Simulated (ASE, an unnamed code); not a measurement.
## Neighbourhoods of single atoms in random wurtzite alloy of AlN and GaN (72 atoms)

The cell holds 72 atoms: 18 Ga, 36 N and 18 Al. Cell: a = 9.451 Å, b = 9.452 Å, c = 10.167 Å, α = 90.0°, β = 90.0°, γ = 120.0°. It derives from AlN (wurtzite) and GaN, repeated 3×3×2. Wurtzite AlN, 3 x 3 x 2 conventional cells, 18 of 36 Al sites given to Ga at random (x = 0.500), lattice by Vegard's rule (a = 3.151 Å, c = 5.083 Å); not relaxed, displaced by a Gaussian of 0.02 Å.

Computed with the unnamed code: Kohn-Sham DFT, PBEsol, PAW (set soft_2), plane waves; cutoff 420 eV, Γ point, fermi-dirac smearing of 0.05 eV. Geometry: the geometry as built.

The whole cell was solved; only parts of it are printed.

A closer look about N24, which bears the longest force: 48 atoms, nearest first, numbered in the order of the input, with positions taken from that point.

```csv
atom,x,y,z,distance (Å),bonds,Löwdin charge (e),Fx,Fy,Fz (eV/Å)
N24,0.00,0.00,0.00,0.00,4,-0.87,-0.26,-1.57,-0.37
Ga23,0.03,1.80,-0.59,1.89,4,0.76,-0.67,0.25,0.32
Al15,1.55,-0.97,-0.58,1.92,4,1.10,0.43,0.80,-0.01
Ga17,-0.03,-0.04,1.93,1.93,4,0.75,0.07,0.48,0.11
Al63,-1.59,-0.94,-0.59,1.94,4,1.10,0.36,-0.01,0.49
N22,0.01,1.79,-2.49,3.07,4,-0.74,-0.17,-0.02,-0.54
N62,-1.57,-0.92,-2.50,3.10,4,-0.89,-1.16,-0.68,0.78
Ga21,-0.04,-0.05,-3.10,3.10,4,0.76,1.12,0.62,-0.70
N14,1.57,-0.95,-2.50,3.10,4,-0.88,0.60,0.72,0.49
N18,0.00,1.78,2.55,3.11,4,-0.86,0.75,0.58,0.94
N32,1.56,2.70,0.05,3.12,4,-0.87,0.65,1.09,0.43
N10,1.53,-0.97,2.57,3.15,4,-0.88,0.42,-0.24,0.37
N8,-1.57,2.74,0.02,3.15,4,-0.81,-0.20,0.34,-0.21
N16,1.56,-2.75,0.02,3.16,4,-0.94,1.25,0.44,0.71
N72,-3.17,-0.04,0.03,3.17,4,-0.88,0.74,-0.26,-0.35
N48,3.17,-0.01,0.02,3.17,4,-0.86,-0.36,-1.14,-0.51
N58,-1.58,-0.94,2.59,3.18,4,-0.87,-0.16,-1.00,0.01
N64,-1.58,-2.77,0.04,3.19,4,-0.94,-0.38,0.65,-0.06
Ga41,3.12,-0.03,1.95,3.68,4,0.74,0.24,0.14,0.16
Ga71,-3.16,1.80,-0.60,3.68,4,0.75,0.50,0.11,-0.11
Ga47,3.16,1.81,-0.60,3.69,4,0.76,-0.25,-0.10,0.37
Ga1,-1.57,2.72,1.97,3.70,4,0.75,0.30,0.00,-0.47
Al9,1.56,-2.73,1.96,3.71,4,1.11,0.48,-0.42,-0.24
Al25,1.61,2.71,1.96,3.71,4,1.10,-0.53,-0.45,0.20
Ga55,0.05,-3.68,-0.55,3.72,4,0.76,-1.13,0.61,-0.68
Ga65,-3.16,-0.03,1.97,3.73,4,0.75,0.16,0.63,-0.10
Al57,-1.58,-2.76,1.94,3.73,4,1.09,0.26,0.26,0.22
N46,3.12,1.78,-2.50,4.38,4,-0.81,0.81,-0.88,-0.49
Al69,-3.12,-0.08,-3.10,4.40,4,1.11,-0.42,1.23,-0.78
Ga29,1.59,2.68,-3.10,4.40,4,0.76,-0.45,0.01,-0.58
N54,-0.04,-3.64,-2.49,4.41,4,-0.73,0.73,-0.11,-0.13
N70,-3.12,1.78,-2.55,4.41,4,-0.80,-0.48,-0.80,0.35
Ga5,-1.57,2.71,-3.13,4.43,4,0.76,0.01,0.02,-0.01
Al45,3.15,-0.04,-3.12,4.43,4,1.11,-0.07,0.24,-0.07
N50,0.01,-3.64,2.54,4.44,4,-0.88,-0.41,0.77,-0.17
Ga13,1.57,-2.72,-3.16,4.46,4,0.76,-0.37,-0.60,0.60
N66,-3.15,1.85,2.57,4.46,4,-0.74,0.05,-1.04,0.00
N42,3.15,1.79,2.62,4.47,4,-0.88,-0.40,0.45,-0.28
Ga61,-1.59,-2.76,-3.16,4.49,4,0.76,0.18,0.14,0.36
Al39,-4.68,-0.91,-0.56,4.81,4,1.09,-0.99,-0.42,-0.29
Al31,1.59,4.52,-0.59,4.82,4,1.09,-0.09,-0.09,0.14
Al7,-1.59,4.53,-0.61,4.84,4,1.10,0.27,0.08,0.48
Al11,1.56,-0.95,4.48,4.84,4,1.09,-0.02,0.36,0.43
Al7,3.14,-3.65,-0.61,4.86,4,1.10,0.27,0.08,0.48
Al59,-1.59,-0.96,4.49,4.86,4,1.09,0.39,0.40,0.27
Al31,-3.14,-3.67,-0.59,4.87,4,1.09,-0.09,-0.09,0.14
Al19,-0.02,1.79,4.54,4.88,4,1.08,0.05,-0.23,-0.51
Al39,4.77,-0.91,-0.56,4.88,4,1.09,-0.99,-0.42,-0.29
```

The column of bonds counts only the pairs N-Al within 2.38 Å, N-Ga within 2.38 Å; other neighbours, such as metal atoms beside each other in a compound, aren't counted, and periodic images can show an atom twice.

A closer look about N26, whose charge lies farthest from its element's mean: 27 atoms, nearest first, numbered in the order of the input, with positions taken from that point.

```csv
atom,x,y,z,distance (Å),bonds,Löwdin charge (e),Fx,Fy,Fz (eV/Å)
N26,0.00,0.00,0.00,0.00,4,-1.01,-0.27,0.05,0.06
Al57,1.54,0.90,-0.62,1.90,4,1.09,0.26,0.26,0.22
Al33,-1.56,0.90,-0.61,1.90,4,1.07,-0.66,0.27,-0.17
Al25,0.01,-1.81,-0.60,1.91,4,1.10,-0.53,-0.45,0.20
Al27,-0.02,0.04,1.92,1.92,4,1.08,-0.05,-0.86,0.62
N64,1.54,0.89,-2.52,3.09,4,-0.94,-0.38,0.65,-0.06
N32,-0.04,-1.82,-2.51,3.11,4,-0.87,0.65,1.09,0.43
N60,1.57,0.90,2.53,3.11,4,-0.87,-0.92,0.38,-0.73
N58,1.54,2.73,0.03,3.13,4,-0.87,-0.16,-1.00,0.01
N50,3.14,0.02,-0.03,3.14,4,-0.88,-0.41,0.77,-0.17
N42,1.55,-2.73,0.06,3.14,4,-0.88,-0.40,0.45,-0.28
N28,-0.04,-1.83,2.57,3.15,4,-0.93,0.16,0.44,-1.18
N40,-1.59,0.92,-2.57,3.16,4,-1.00,-0.04,-0.10,0.24
Al31,-0.01,-0.01,-3.16,3.16,4,1.09,-0.09,-0.09,0.14
N18,-1.59,-2.74,-0.01,3.17,4,-0.86,0.75,0.58,0.94
N36,-1.60,0.93,2.58,3.18,4,-0.94,0.11,-0.58,-1.38
N34,-1.60,2.75,0.02,3.18,4,-0.87,-0.23,-1.28,0.27
N2,-3.19,0.02,0.01,3.19,4,-0.94,0.44,0.99,0.11
Al59,1.53,2.71,1.93,3.66,4,1.09,0.39,0.40,0.27
Ga49,3.15,-1.80,-0.59,3.67,4,0.76,-0.56,-0.39,-0.25
Al35,-1.59,2.70,1.93,3.68,4,1.08,-0.27,0.91,0.47
Ga65,-0.03,3.63,-0.59,3.68,4,0.75,0.16,0.63,-0.10
Ga51,3.14,0.00,1.92,3.68,4,0.75,-0.09,-0.49,0.03
Ga1,-3.17,-1.81,-0.60,3.69,4,0.75,0.30,0.00,-0.47
Al43,1.54,-2.75,1.94,3.70,4,1.09,0.17,0.37,0.64
Al3,-3.17,0.00,1.92,3.71,4,1.09,-0.17,0.15,0.48
Al19,-1.62,-2.73,1.97,3.74,4,1.08,0.05,-0.23,-0.51
```

The column of bonds counts only the pairs N-Al within 2.38 Å, N-Ga within 2.38 Å; other neighbours, such as metal atoms beside each other in a compound, aren't counted, and periodic images can show an atom twice.

Local excerpt of 27 atoms (numbers count through the whole input) about N8, picked at random; x, y, z are measured from there.

```csv
atom,x,y,z,distance (Å),bonds,Löwdin charge (e),Fx,Fy,Fz (eV/Å)
N8,0.00,0.00,0.00,0.00,4,-0.81,-0.20,0.34,-0.21
Al7,-0.02,1.79,-0.63,1.90,4,1.10,0.27,0.08,0.48
Ga71,-1.59,-0.94,-0.62,1.95,4,0.75,0.50,0.11,-0.11
Ga23,1.60,-0.94,-0.61,1.95,4,0.76,-0.67,0.25,0.32
Ga1,0.00,-0.02,1.95,1.95,4,0.75,0.30,0.00,-0.47
N6,-0.03,1.80,-2.53,3.10,4,-0.81,0.43,0.09,0.51
N22,1.57,-0.95,-2.51,3.11,4,-0.74,-0.17,-0.02,-0.54
N66,-1.58,-0.89,2.55,3.13,4,-0.74,0.05,-1.04,0.00
N2,-0.02,1.80,2.56,3.13,4,-0.94,0.44,0.99,0.11
N32,3.13,-0.04,0.03,3.13,4,-0.87,0.65,1.09,0.43
N18,1.57,-0.96,2.53,3.13,4,-0.86,0.75,0.58,0.94
N40,1.58,2.71,-0.02,3.14,4,-1.00,-0.04,-0.10,0.24
N16,-1.59,2.70,0.00,3.14,4,-0.94,1.25,0.44,0.71
N70,-1.56,-0.95,-2.57,3.15,4,-0.80,-0.48,-0.80,0.35
Ga5,0.00,-0.03,-3.15,3.15,4,0.76,0.01,0.02,-0.01
N24,1.57,-2.74,-0.02,3.15,4,-0.87,-0.26,-1.57,-0.37
N56,-3.16,-0.01,0.01,3.16,4,-0.74,0.08,-0.73,0.26
N72,-1.60,-2.78,0.01,3.20,4,-0.88,0.74,-0.26,-0.35
Ga55,-3.10,1.77,-0.57,3.62,4,0.76,-1.13,0.61,-0.68
Al31,3.15,1.78,-0.61,3.67,4,1.09,-0.09,-0.09,0.14
Al33,1.60,2.68,1.93,3.68,4,1.07,-0.66,0.27,-0.17
Ga49,-3.14,-0.01,1.96,3.70,4,0.76,-0.56,-0.39,-0.25
Al9,-1.60,2.71,1.94,3.70,4,1.11,0.48,-0.42,-0.24
Ga17,1.54,-2.78,1.91,3.71,4,0.75,0.07,0.48,0.11
Al25,3.18,-0.03,1.94,3.72,4,1.10,-0.53,-0.45,0.20
Al63,-0.02,-3.68,-0.61,3.73,4,1.10,0.36,-0.01,0.49
Ga65,-1.59,-2.77,1.96,3.74,4,0.75,0.16,0.63,-0.10
```

The column of bonds counts only the pairs N-Al within 2.38 Å, N-Ga within 2.38 Å; other neighbours, such as metal atoms beside each other in a compound, aren't counted, and periodic images can show an atom twice.

Length of the force by element:

```csv
element,coordination,atoms,mean length of the force (eV/Å),spread,least,most
Al,all,18,0.715,0.315,0.187,1.52
Ga,all,18,0.622,0.359,0.0279,1.46
N,all,36,1.02,0.396,0.260,1.64
```

Löwdin charges by element (they lack the spilled electrons, 0.026 e an atom on average):

```csv
element,coordination,atoms,mean charge (e),spread,least,most
Al,all,18,1.09,0.0094,1.07,1.11
Ga,all,18,0.754,0.006,0.744,0.764
N,all,36,-0.872,0.0723,-1.01,-0.735
```

Only the Γ point is sampled, in a cell whose shortest periodic width is 8 Å. The Löwdin charges lack the electrons that the projection spills, 0.026 e an atom on average.

Run time: 5.4 s on 8 threads of Arm Neoverse V2, shared host (unnamed code, SCF and DOS, PBEsol, AlGaN2, 72 atoms, k-mesh 1×1×1, cutoff 420 eV).

[Logs are printed without paths, hosts, clocks, repeated set-up lines and the standing remarks that a program may print on its own settings, such as how far it seeks lower states.]

[Hosts, paths, dates, database ids (printed as entryN), source tags and the programs' standing remarks are cut or masked in the printed files.]
